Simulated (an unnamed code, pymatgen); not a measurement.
**From a powder pattern to the unit cell**

Radiation: neutrons of λ = 1.909 Å. One phase. Its formula is K3Al. Its calculated density is 1.25 g/cm³.

The pattern is calculated, not measured: kinematic powder neutron diffraction, constant wavelength, bound coherent scattering lengths of natural elements, Lorentz factor 1/(sin² θ cos θ), nuclear scattering alone (pymatgen; isotropic B of 1.46 Å² (K) and 1.92 Å² (Al)). Listed are lines of intensity 0.5 or more between 5° and 110°.

2θ in degrees (relative intensity): 33.359 (100), 38.710 (56), 55.899 (54), 66.678 (78), 70.064 (24), 83.033 (13), 92.491 (45), 95.646 (43), 108.545 (37)

Q: What are the crystal system, the lattice parameters and the possible space groups?

Take 1/d² = (2 sin θ/λ)² for each line. The values are whole multiples N of one number, 0.030140 Å⁻², so the metric is cubic with N = h² + k² + l².

| 2θ (°) | 1/d² (Å⁻²) | N | hkl | a = d√N (Å) |
| --- | --- | --- | --- | --- |
| 33.359 | 0.09042 | 3 | 111 | 5.7601 |
| 38.710 | 0.12056 | 4 | 200 | 5.7601 |
| 55.899 | 0.24112 | 8 | 220 | 5.7601 |
| 66.678 | 0.33153 | 11 | 311 | 5.7601 |
| 70.064 | 0.36168 | 12 | 222 | 5.7601 |
| 83.033 | 0.48224 | 16 | 400 | 5.7601 |
| 92.491 | 0.57266 | 19 | 331 | 5.7601 |
| 95.646 | 0.60280 | 20 | 420 | 5.7601 |
| 108.545 | 0.72335 | 24 | 422 | 5.7601 |

Cell: a = 5.7601 Å; volume 191.1 Å³.

A caution: the listed lines alone also index on a primitive cell 4 times smaller. The lines that need the cell above are too weak to be listed or lie outside the range, so it follows only from the chemistry or from better data.

In the true cell: In the true structure no condition holds for general hkl: the lattice is primitive. The space group sets no further condition on zones or rows. Absences alone leave P23, Pm-3, P432, P-43m and Pm-3m; intensities must choose among them. The listed lines don't settle it: they also obey conditions that the true group lacks (for one, hkl: h, k, l all odd or all even), since the lines that break them are weak, overlapped or out of range. Groups such as F23, Fm-3, F432, F-43m, Fm-3m, Pn-3, Pn-3m and Pa-3, each with conditions of its own, can't be excluded from this list.

Z = ρV/(1.6605 M) = 1.25 × 191.1/(1.6605 × 144.28) = 1.00, so Z = 1.

The pattern was computed from this structure, K3Al, Pm-3m (no. 221):

| site | atom | x | y | z |
| --- | --- | --- | --- | --- |
| 3c | K | 1/2 | 1/2 | 0 |
| 1a | Al | 0 | 0 | 0 |

The structure is made up (other elements in a known structure type) and was relaxed with DFT (PBE) in that symmetry; it need not be stable.

Measured cost of the runs behind these results (K3Al), all on 4 threads of AMD EPYC 9B45 (Zen 5), shared host:

| program | run | level | atoms | k-mesh | cutoff | wall time |
| --- | --- | --- | --- | --- | --- | --- |
| pymatgen | neutron powder pattern | – | – | – | – | 0.79 s |
| unnamed code | cell relaxation | PBE | 4 | 5×5×5 | 420 eV | 0.93 s |

[A formula made up here can match a known compound.]
